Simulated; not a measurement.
## WC (Fm-3m): a soft mode frozen in

Aim: this structure of WC (Fm-3m) is to be tested for unstable modes, and one is followed downhill.

Program: an electronic-structure code. Level of theory: DFT PBEsol, scalar-relativistic, plane waves, PAW. Results are calculated unless marked as measured.

## 1. The starting structure

It takes space group Fm-3m (No. 225, cubic). The conventional cell has a = 4.345 Å, b = 4.345 Å, c = 4.345 Å, α = 90.00°, β = 90.00°, γ = 90.00°. Nearest to W lie 6 C at 2.17 Å. Nearest to C lie 6 W at 2.17 Å. Farther neighbours are not listed.

## 2. Response at finite wavevector

The cell comes from relaxations at this level that are not shown. Stability and thermal properties need the whole zone. Linear response on a 4×4×4 q mesh gives force constants as far as a supercell of that size would.

Input file input.yaml:

```yaml
crystal:
  lattice:
    - [0.0, 2.1726318679, 2.1726318679]
    - [2.1726318679, 0.0, 2.1726318679]
    - [2.1726318679, 2.1726318679, 0.0]
  atoms:
    - { symbol: W, position: [0.0, 0.0, 0.0] }
    - { symbol: C, position: [0.5, 0.5, 0.5] }
kpoints:
  mp_grid: { grid: [16, 16, 16] }
hamiltonian:
  xc: pbesol
scf:
  occupations: { method: methfessel_paxton, width: 0.15 }
output:
  eigenvalues: true
phonons:
  method: dfpt
  qmesh: [4, 4, 4]
  temperatures: { t_max: 1000, t_step: 50 }
  qpath:
    path:
      - [[0.0, 0.0, 0.0], [0.5, 0.0, 0.5], [0.625, 0.25, 0.625]]
      - [[0.375, 0.375, 0.75], [0.0, 0.0, 0.0], [0.5, 0.5, 0.5], [0.5, 0.25, 0.75], [0.5, 0.0, 0.5]]
    npoints: 10
```

Command:

```
$ dft run input.yaml --threads 4 --pin off --max-ram 7168MiB --backend cpu --events-out ev --progress --plain --runs-dir out
```

Numbers of over 12 decimals in the logs are rounded to 6 here.

Log:

```text
Engine: dft, aarch64-unknown-linux-gnu
Pseudopotentials: kind: paw
Pseudopotential: W, paw, valence charge 14, recommended cutoff 420 eV (normal), W.paw
Pseudopotential: C, paw, valence charge 4, recommended cutoff 420 eV (normal), C.paw
Functional definition: PBEsol
  exchange = pbesol_x
  correlation = pbesol_c
Crystal: 2 atoms, lattice volume = 20.511 Å³
Basis set: ecut = 420 eV, 411 PW (Γ), exchange–correlation on 48×48×48 points (8 copies of the dense FFT grid, shifted against one another)
Bands: 13, of which v1, the nominal top of the filled ones, is band 9 counted from 1 (8 counted from 0)
Symmetry: 48 space group operations
k-points: 145 of 4096
Non-local potential: W, projectors of the file, l = 0: 3, l = 1: 2, l = 2: 2, l = 3: 1
Non-local potential: C, projectors of the file, l = 0: 2, l = 1: 2, l = 2: 1
PAW form: soft (Blöchl's): semilocal exchange-correlation on the pseudo side does not see the compensation charge
PAW frozen core: W, regenerated for the run's functional, and the local potential with it (the file was generated under x = pbe(κ = 0.804, μ = 0.219515), c = pbe(β = 0.066725))
PAW frozen core: C, regenerated for the run's functional, and the local potential with it (the file was generated under x = pbe(κ = 0.804, μ = 0.219515), c = pbe(β = 0.066725))
PAW one-centre angular grid: W, 590 points (default); XC on 64 Gauss nodes
PAW one-centre angular grid: C, 110 points (default); XC on 64 Gauss nodes
Initial density: superposition of atomic densities (neutral atoms: chi_scale 0, normalization atom), corrected by the library's trained network
Initial wavefunctions: pseudopotential atomic-orbital guess
Functional: x = pbesol(κ = 0.804, μ = 0.123457), c = pbesol(β = 0.046)
SCF iter   1: F=—  HF=-10502.827463 eV  |F-HF|=—  |Δ(HF+E_count)|=         —  Δρ=6.88e-3  dr2=8.35e-3  ethr=1.77e-3  ⟨swp⟩=5.0  Hψ=20476  notcnv=0  defer=95
automatic band count: the SCF goes on with 17 bands, as 13 were too few: the levels above may hold too much charge
preconditioner: auto → none  [metal: Δε(μ)=0.033 eV  Ē_g=14.872 eV  σ=0.150 eV  W_gap=0.18  n_scr=8 (ndim 8)  ℏωp=25.9 eV  f_vac=0.000  D(μ)=1.10/eV (n_scr^D=14)  sad-step TF]
SCF iter   2: F=—  HF=-10502.826429 eV  |F-HF|=—  |Δ(HF+E_count)|=   1.03e-3  S|Δr|=    0.00e0  Δρ=4.48e-3  dr2=3.92e-3  ethr=4.64e-5  ⟨swp⟩=1.0  Hψ=3625  notcnv=0  defer=98
SCF iter   3: F=—  HF=-10502.825628 eV  |F-HF|=—  |Δ(HF+E_count)|=   8.01e-4  S|Δr|=    0.00e0  Δρ=5.32e-4  dr2=4.17e-5  ethr=2.18e-5  ⟨swp⟩=1.9  Hψ=2504  notcnv=0  defer=98
SCF iter   4: F=—  HF=-10502.825611 eV  |F-HF|=—  |Δ(HF+E_count)|=   1.73e-5  S|Δr|=    0.00e0  Δρ=1.11e-4  dr2=1.62e-6  ethr=2.32e-7  ⟨swp⟩=2.5  Hψ=3186  notcnv=0  defer=98
SCF iter   5: F=—  HF=-10502.825610 eV  |F-HF|=—  |Δ(HF+E_count)|=   3.15e-7  S|Δr|=    0.00e0  Δρ=1.73e-5  dr2=4.36e-8  ethr=8.99e-9  ⟨swp⟩=2.2  Hψ=2705  notcnv=0  defer=98
SCF iter   6: F=—  HF=-10502.825610 eV  |F-HF|=—  |Δ(HF+E_count)|=   1.47e-8  S|Δr|=    0.00e0  Δρ=1.81e-6  dr2=1.76e-10  ethr=2.42e-10  ⟨swp⟩=2.4  Hψ=3107  notcnv=0  defer=98
SCF iter   7: F=-10502.825610 eV  HF=-10502.825610 eV  |F-HF|=3.64e-12  |Δ(HF+E_count)|=  1.27e-11  S|Δr|=    0.00e0  Δρ=2.53e-7  dr2=5.76e-12  ethr=1.00e-12  ⟨swp⟩=9.9  Hψ=11865  notcnv=0
SCF 1 converged in 7 iterations: F = -10502.825610 eV  dr2 = 5.76e-12
  greatest PAW one-centre occupation: 1.000 electrons in one spin orbital (limit 2), on the W atom at site 0 (counted from 0), in its partial waves of l = 0
Initial density: read from a saved state, or passed on in memory by an earlier SCF of this step, an earlier step, the calling program or the single point that the run made first
iter 1 solved again at ethr=3.04e-8 eV; its pass at ethr=3.10e-3 eV (dr2=5.46e-6 eV) is discarded
SCF iter   1: F=—  HF=-10502.825610 eV  |F-HF|=—  |Δ(HF+E_count)|=         —  Δρ=3.54e-7  dr2=1.72e-11  ethr=3.04e-8  ⟨swp⟩=3.3  Hψ=14706  notcnv=0
eigensolver tolerance schedule: the retry pair's looser diagonalisation over-reported the residual by 317266.44 of it (diagonalisation noise at an unbounded share of the residual, at the tolerance the schedule requests for it); recorded, not acted on — ethr = c·dr2/N_el stays at c = 1.0e-1
preconditioner: auto → none  [metal: Δε(μ)=0.012 eV  Ē_g=10.041 eV  σ=0.150 eV  W_gap=0.07  n_scr=8 (ndim 8)  ℏωp=25.9 eV  f_vac=0.000  D(μ)=1.10/eV (n_scr^D=14)]
SCF iter   2: F=—  HF=-10502.825610 eV  |F-HF|=—  |Δ(HF+E_count)|=   1.01e-7  S|Δr|=    0.00e0  Δρ=2.84e-7  dr2=1.43e-11  ethr=1.00e-12  ⟨swp⟩=3.6  Hψ=4545  notcnv=0
SCF iter   3: F=-10502.825610 eV  HF=-10502.825610 eV  |F-HF|=0.00e0  |Δ(HF+E_count)|=  3.64e-12  S|Δr|=    0.00e0  Δρ=1.87e-7  dr2=5.64e-12  ethr=1.00e-12  ⟨swp⟩=1.2  Hψ=4715  notcnv=0
SCF 2 converged in 3 iterations: F = -10502.825610 eV  dr2 = 5.64e-12
phonons: the bands overlap, so this run is a metal and interpolates without the dipole-dipole term. If the crystal is really an insulator or semiconductor, its LO-TO splitting is missing
NSCF: frozen V_eff on 145 k-points
NSCF: frozen V_eff on 349 k-points
DFPT response loops at q = (0, 0, 0) (fractional): preconditioner auto → Kerker (q_TF=auto, 2.670 Å⁻¹) (partly filled bands, converged f_vac=0.000); β = 1.00, the filter's whole step (`scf.mixing.beta` (0.50) is not read by the response loops under this deck's `scf.mixing.preconditioner`; to damp them name `kerker` or `kerker_dos`, under which they read `scf.mixing.beta`, and type it under 1.00, their step now; both keys bind the ground state too); Broyden in place of MSR1
NSCF: frozen V_eff on 4352 k-points
DFPT response loops at q = (0, 0, 0.25) (fractional): mixed as the last ones told, above
NSCF: frozen V_eff on 2196 k-points
DFPT response loops at q = (0, 0, -0.5) (fractional): mixed as the last ones told, above
NSCF: frozen V_eff on 2320 k-points
DFPT response loops at q = (0, 0.25, 0.25) (fractional): mixed as the last ones told, above
NSCF: frozen V_eff on 8192 k-points
DFPT response loops at q = (0, 0.25, -0.5) (fractional): mixed as the last ones told, above
NSCF: frozen V_eff on 4352 k-points
DFPT response loops at q = (0, 0.25, -0.25) (fractional): mixed as the last ones told, above
NSCF: frozen V_eff on 1242 k-points
DFPT response loops at q = (0, -0.5, -0.5) (fractional): mixed as the last ones told, above
NSCF: frozen V_eff on 2320 k-points
DFPT response loops at q = (0.25, -0.5, -0.25) (fractional): mixed as the last ones told, above
SCF converged after 7 iterations
Stability not checked: this state was not tested for a lower state beside it, because cold or Methfessel-Paxton smearing, or corrected tetrahedra, fill the levels in a way that the test cannot read (fill_not_monotonic; see scf.lower_state_search)
Free energy (F): -10502.825610 eV
Harris-Foulkes:  -10502.825610 eV  (|F-HF|=3.64e-12)
Internal energy: -10502.825172 eV  (E = F + TS)
E sigma→0 (E₀):  -10502.825501 eV
Entropy (-TS):   -0.000438 eV (-0.219 meV/atom)
Fermi energy:    22.342013 eV
--- Per-component energies (eV) ---
  E_band       = -53.093945
  E_kinetic    = 543.317320
  E_local      = -642.343222  (includes V_loc(G=0)·N_el)
  E_nonlocal   = 29.087338
  E_hartree    = 225.334941
  E_xc         = -314.546214
  E_vxc        = -300.088453  (∫ρ·V_xc dr)
  E_paw        = -8531.162796  (= ΣΔE_a)
  E_vpaw       = -133.736773  (= ΣTr[D̂ρ^β])
  E_aug_tail   = -0.000070  (compensation charges beyond the density's cutoff)
  E_ewald      = -1812.755362
  E_core_change = 0.242893  (= ΣΔE_core)
  E_smearing   = -0.000438  (= −TS)
  E_closure    = 0.000000  (closes the sum)
  Σ components = -10502.825610   (vs F -10502.825610, Δ=0.00e0)
--- Band table (eV; the first three rows and the last of 145) ---
  k-point 0: bands = [... 5 lower, 19.4296, 19.4296, 19.4296, 21.2272, 21.2272, 21.2272, 21.2989, 21.2989, ... 4 higher]
  k-point 1: bands = [... 5 lower, 19.0203, 19.3434, 19.3434, 20.2416, 20.2416, 21.4101, 22.5940, 22.5940, ... 4 higher]
  k-point 2: bands = [... 5 lower, 18.1237, 18.6345, 18.6345, 20.1523, 20.1523, 21.7111, 24.0506, 24.0506, ... 4 higher]
  k-point 144: bands = [... 5 lower, 15.8301, 16.1065, 16.1065, 22.8087, 22.8087, 24.6969, 25.9143, 27.4806, ... 4 higher]
--- Phonons (Γ-DFPT): 2 representative perturbations + reference (Σ response iterations 6) ---
  ASR residual: 1.255e-4 → 0.000e0 eV/Å²; symmetrization residual: 4.640e-8 eV/Å²
  ASR residual per site (eV/Å²): 5.62e-5 1.25e-4
  Γ frequencies (cm⁻¹): 0.00 0.00 0.00 413.03 413.03 413.03
--- Phonons (arbitrary-q DFPT): 8 irreducible q on the 4×4×4 mesh ---
  q = [0.0000, 0.0000, 0.0000] (star 1, of the zone-centre solve; hermiticity 1.31e-8, symmetrization 1.01e-13): -0.00 -0.00 0.00 413.03 413.03 413.03
  q = [0.0000, 0.0000, 0.2500] (star 8, 2 solved perturbations on 2176 of 4096 k-point pairs; hermiticity 8.18e-8, symmetrization 7.41e-14): 62.95 62.95 135.35 549.33 549.33 620.15
  q = [0.0000, 0.0000, -0.5000] (star 4, 2 solved perturbations on 1098 of 4096 k-point pairs; hermiticity 9.31e-15, symmetrization 9.74e-14): 51.82 51.82 137.48 619.62 619.62 690.03
  q = [0.0000, 0.2500, 0.2500] (star 6, 4 solved perturbations in 3616 linear systems a pass and spin channel, the states on 1160 of 4096 k-point pairs; hermiticity 1.07e-7, symmetrization 6.30e-14): 65.97 65.97 99.74 484.61 484.61 656.64
  q = [0.0000, 0.2500, -0.5000] (star 24, 4 solved perturbations in 12544 linear systems a pass and spin channel, the states on 4096 of 4096 k-point pairs; hermiticity 2.76e-7, symmetrization 3.39e-14): -37.78 20.88 51.65 582.33 603.70 640.12
  q = [0.0000, 0.2500, -0.2500] (star 12, 4 solved perturbations in 6672 linear systems a pass and spin channel, the states on 2176 of 4096 k-point pairs; hermiticity 1.38e-7, symmetrization 2.37e-14): 60.25 74.02 133.88 512.50 644.70 677.27
  q = [0.0000, -0.5000, -0.5000] (star 3, 4 solved perturbations in 1940 linear systems a pass and spin channel, the states on 621 of 4096 k-point pairs; hermiticity 2.41e-7, symmetrization 4.37e-14): -153.87 51.06 51.06 535.98 554.86 554.86
  q = [0.2500, -0.5000, -0.2500] (star 6, 4 solved perturbations in 3498 linear systems a pass and spin channel, the states on 1160 of 4096 k-point pairs; hermiticity 1.45e-7, symmetrization 8.00e-14): -95.96 -95.96 118.75 568.74 568.74 656.75
  sum rule: each row above includes the acoustic sum rule's correction from the zone centre's row sums; it moved no ω² by more than (1.69 cm⁻¹)²
  mesh force constants: q→R imaginary residual 6.26e-18; ASR residual 1.255e-4 → 0.000e0 eV/Å²; symmetrization residual 7.994e-15 eV/Å²
  interpolated dispersion: 62 rows × 6 modes
  density of states and harmonic sums: on the 24×24×24 q-mesh, interpolated from the force constants of a 4×4×4 supercell (no non-analytic term)
  largest difference from the sums on the solved wave vectors: F 2.63e-2 eV, S 2.93e-5 and C_V 5.85e-6 eV/K
  zero-point energy: 0.120873 eV/cell   skipped modes (ω ≤ 0): 269, of them read as no rigid motion or as one in doubt: 266 (6.908e-1 modes/cell left out, lowest -153.87 cm⁻¹)   left out of the sums: 1.15e-1 of the cell's modes: C_V's classical limit lies that fraction below 3 k_B per atom; for a crystal, a wire or a layer, F and S can be off by more, and a phonons.interpolated_qmesh denser along its periods is the remedy for the sampling
```

Run time: 3.9 min. Hardware: 4 threads of Arm Neoverse V2, shared host; peak memory 3.1 GiB.

Numbers from this step:

```yaml
volume_per_atom: 10.26 Å³
gap_on_the_k_mesh: 0 eV
sum_rule_residual_before_enforcement: 1.25e-4 eV/Å²
lowest_frequency_on_the_path: -153.9 cm⁻¹
point_group: m-3m
highest_frequency_on_the_path_or_at_a_solved_wavevector: 690.0 cm⁻¹
highest_optical_mode_at_the_zone_centre_no_lo_to_term: 413.0 cm⁻¹
lowest_optical_zone_centre_mode: 413.0 cm⁻¹
lowest_mode_on_the_q_mesh_acoustic_modes_at_gamma_apart: -153.9 cm⁻¹
```

Frequencies (cm⁻¹) solved at each irreducible wavevector; negative means imaginary. Frequencies by wavevector, by row:

| q in reciprocal lattice units | star | mode 1 | mode 2 | mode 3 | mode 4 | mode 5 | mode 6 |
| --- | --- | --- | --- | --- | --- | --- | --- |
| 0 0 0 | 1 | 0 | 0 | 0 | 413 | 413 | 413 |
| 0 0 0.25 | 8 | 63 | 63 | 135.3 | 549.3 | 549.3 | 620.1 |
| 0 0 -0.5 | 4 | 51.8 | 51.8 | 137.5 | 619.6 | 619.6 | 690 |
| 0 0.25 0.25 | 6 | 66 | 66 | 99.7 | 484.6 | 484.6 | 656.6 |
| 0 0.25 -0.5 | 24 | -37.8 | 20.9 | 51.6 | 582.3 | 603.7 | 640.1 |
| 0 0.25 -0.25 | 12 | 60.2 | 74 | 133.9 | 512.5 | 644.7 | 677.3 |
| 0 -0.5 -0.5 | 3 | -153.9 | 51.1 | 51.1 | 536 | 554.9 | 554.9 |
| 0.25 -0.5 -0.25 | 6 | -96 | -96 | 118.8 | 568.7 | 568.7 | 656.8 |

Interpolated from a 4×4×4 q mesh. The phonon branches at the labelled points (cm⁻¹):

| point | branch 1 | branch 2 | branch 3 | branch 4 | branch 5 | branch 6 |
| --- | --- | --- | --- | --- | --- | --- |
| Γ | 0 | 0 | 0 | 413 | 413 | 413 |
| halfway | 66 | 66 | 100 | 485 | 485 | 657 |
| X | -154 | 51 | 51 | 536 | 555 | 555 |
| halfway | -133 | 19 | 36 | 547 | 568 | 582 |
| U | -81 | -36 | 48 | 559 | 601 | 633 |
| jump to K | -81 | -36 | 48 | 559 | 601 | 633 |
| halfway | 58 | 85 | 140 | 491 | 613 | 657 |
| Γ | 0 | 0 | 0 | 413 | 413 | 413 |
| halfway | 63 | 63 | 135 | 549 | 549 | 620 |
| L | 52 | 52 | 138 | 620 | 620 | 690 |
| halfway | 13 | 56 | 84 | 596 | 610 | 668 |
| W | -96 | -96 | 119 | 569 | 569 | 657 |
| halfway | -120 | -77 | 82 | 555 | 564 | 611 |
| X | -154 | 51 | 51 | 536 | 555 | 555 |

The phonon branches as a text plot (rows in cm⁻¹):

```
    672 |      *           ******             *************
    637 |    ** **       ******* *          **    **       ***
    602 |         **    ***     *             ***********     *
    567 |   *       ********     ***       * *          *********
    532 |        *** ***    ***   **      ***                  **
    497 |  *   **              ***  *
    461 |   ***                   ***    **
    426 |***                        *****
    391 |
    356 |
    321 |
    286 |
    250 |
    215 |
    180 |
    145 |                    *****          *******
    110 |   ****            *     **      **       ***  ******
     75 |  ******          * ********    ******    *****      *
     39 | **    *********** *    *****  **     *********       **
      4 |*             *   *          **              *
    -31 |               ****                            *
    -66 |        *        *                            **     *
   -101 |         **    **                               *****
   -136 |           ****                                      ***
         Γ           X  U|K            Γ         L        W     X
```

Symmetry leaves 8 wavevectors to solve. The lowest mode among them, the acoustic zeros apart, lies at q = (0, -0.5, -0.5) and is imaginary, 153.9i cm⁻¹, so the energy falls along it.

## 3. The mode frozen in, largest atomic shift 0 Å

The mode followed lies at q = (0.25, -0.5, -0.25) with frequency 96.0i cm⁻¹ and is 2-fold degenerate, one of the unstable modes though not the softest. At small amplitude the distorted cell has space group no. 121 by a symmetry search on the positions. The undistorted cell that holds it gives the zero of energy on the same k mesh.

System of this step: WC. The structure is cubic, space group Fm-3m (No. 225). The conventional cell has a = 4.345 Å, b = 4.345 Å, c = 4.345 Å, α = 90.00°, β = 90.00°, γ = 90.00°. Nearest to W lie 6 C at 2.17 Å. Nearest to C lie 6 W at 2.17 Å. Farther neighbours are not listed.

Input file input.yaml:

```yaml
crystal:
  lattice:
    - [0.0, 0.0, -4.3452637359]
    - [4.3452637359, 0.0, 0.0]
    - [2.1726318679, -4.3452637359, -2.1726318679]
  atoms:
    - { symbol: W, position: [0.5, 0.5, 0.0] }
    - { symbol: W, position: [0.0, 0.0, 0.0] }
    - { symbol: W, position: [0.25, 0.75, 0.5] }
    - { symbol: W, position: [0.75, 0.25, 0.5] }
    - { symbol: C, position: [0.5, 0.0, 0.0] }
    - { symbol: C, position: [0.0, 0.5, 0.0] }
    - { symbol: C, position: [0.25, 0.25, 0.5] }
    - { symbol: C, position: [0.75, 0.75, 0.5] }
kpoints:
  mp_grid: { grid: [8, 8, 8] }
hamiltonian:
  xc: pbesol
scf:
  occupations: { method: methfessel_paxton, width: 0.15 }
output:
  forces: true
  stress: true
  eigenvalues: true
```

Log:

```text
[...]
Crystal: 8 atoms, lattice volume = 82.044 Å³
Basis set: ecut = 420 eV, 1591 PW (Γ), exchange–correlation on 60×60×72 points (8 copies of the dense FFT grid, shifted against one another)
Bands: 44, of which v1, the nominal top of the filled ones, is band 36 counted from 1 (35 counted from 0)
Symmetry: 64 space group operations
[...]
k-points: 59 of 512
[...]
k-point 0: bands = [... 32 lower, 19.7882, 21.2219, 21.2239, 21.2239, 21.3022, 21.3025, 22.8094, 22.8094, ... 4 higher]
  k-point 1: bands = [... 32 lower, 19.6565, 19.6565, 21.3639, 21.6176, 21.6176, 21.7625, 21.7625, 23.1146, ... 4 higher]
  k-point 2: bands = [... 32 lower, 19.3503, 19.3503, 20.7826, 20.7826, 21.5423, 22.4733, 22.4733, 22.8762, ... 4 higher]
  k-point 58: bands = [... 32 lower, 22.5849, 22.5849, 22.5849, 22.5849, 23.1148, 23.1148, 23.1148, 23.1148, ... 4 higher]
[key lines of the parts left out:]
SCF converged after 6 iterations
Free energy (F): -42011.300306 eV
Fermi energy:    22.322543 eV
P = ⅓ Tr σ = 0.0222 GPa (0.222 kbar)
```

The job ended after 3.6 s (4 threads; peak memory 0.48 GiB; 13 s of CPU time).

This step gave:

| Item | Value |
| --- | --- |
| pressure | 0.02224 GPa |
| energy from the undistorted cell | 0 meV/atom |

The run ends at a pressure of 0.02 GPa.

## 4. The mode frozen in, largest atomic shift 0.08 Å

The atoms are moved along the unstable eigenvector, the largest shift by 0.08 Å, with the cell fixed.

input.yaml, the sections that differ from step 3:

```yaml
crystal:
  lattice:
    - [0.0, 0.0, -4.3452637359]
    - [4.3452637359, 0.0, 0.0]
    - [2.1726318679, -4.3452637359, -2.1726318679]
  atoms:
    - { symbol: W, position: [0.5130184371, 0.4869815629, 0.0] }
    - { symbol: W, position: [-0.0130184371, 0.0130184371, 0.0] }
    - { symbol: W, position: [0.2630184371, 0.7630184371, 0.5] }
    - { symbol: W, position: [0.7369815629, 0.2369815629, 0.5] }
    - { symbol: C, position: [0.4882553279, -0.0117446721, 0.0] }
    - { symbol: C, position: [0.0117446721, 0.5117446721, 0.0] }
    - { symbol: C, position: [0.2382553279, 0.2617446721, 0.5] }
    - { symbol: C, position: [0.7617446721, 0.7382553279, 0.5] }
# kpoints, hamiltonian, scf, output: as in step 3
```

Log:

```text
[...]
Crystal: 8 atoms, lattice volume = 82.044 Å³
Basis set: ecut = 420 eV, 1591 PW (Γ), exchange–correlation on 60×60×72 points (8 copies of the dense FFT grid, shifted against one another)
Bands: 44, of which v1, the nominal top of the filled ones, is band 36 counted from 1 (35 counted from 0)
Symmetry: 8 space group operations
[...]
k-points: 59 of 512 (time reversal used)
[...]
k-point 0: bands = [... 32 lower, 19.6941, 21.1606, 21.1927, 21.1927, 21.2716, 21.2864, 22.6496, 22.7299, ... 4 higher]
  k-point 1: bands = [... 32 lower, 19.5807, 19.5807, 21.2124, 21.5821, 21.5821, 21.7624, 21.9730, 23.1081, ... 4 higher]
  k-point 2: bands = [... 32 lower, 19.3043, 19.3043, 20.6289, 20.8314, 21.7919, 22.4249, 22.4249, 22.9492, ... 4 higher]
  k-point 58: bands = [... 32 lower, 22.3032, 22.4577, 22.5197, 22.5197, 22.8418, 23.2113, 23.2113, 23.5519, ... 4 higher]
[key lines of the parts left out:]
SCF converged after 6 iterations
Free energy (F): -42011.345494 eV
Fermi energy:    22.197698 eV
P = ⅓ Tr σ = 0.0731 GPa (0.731 kbar)
```

Wall time 4.2 s (4 threads); peak memory 0.43 GiB.

This step gave:

```
pressure                         : 0.07308 GPa
energy from the undistorted cell : -5.503 meV/atom
```

The energy, extrapolated to zero smearing, is -5.50 meV/atom against the undistorted cell.

The run ends at a pressure of 0.07 GPa, with forces up to 0.23 eV/Å.

(Continued in part 2 of 3.)

[Logs are printed without paths, hosts, clocks, repeated set-up lines and the standing remarks that a program may print on its own settings, such as how far it seeks lower states.]

[Hosts, paths, dates, database ids (printed as entryN), source tags and the programs' standing remarks are cut or masked in the printed files.]
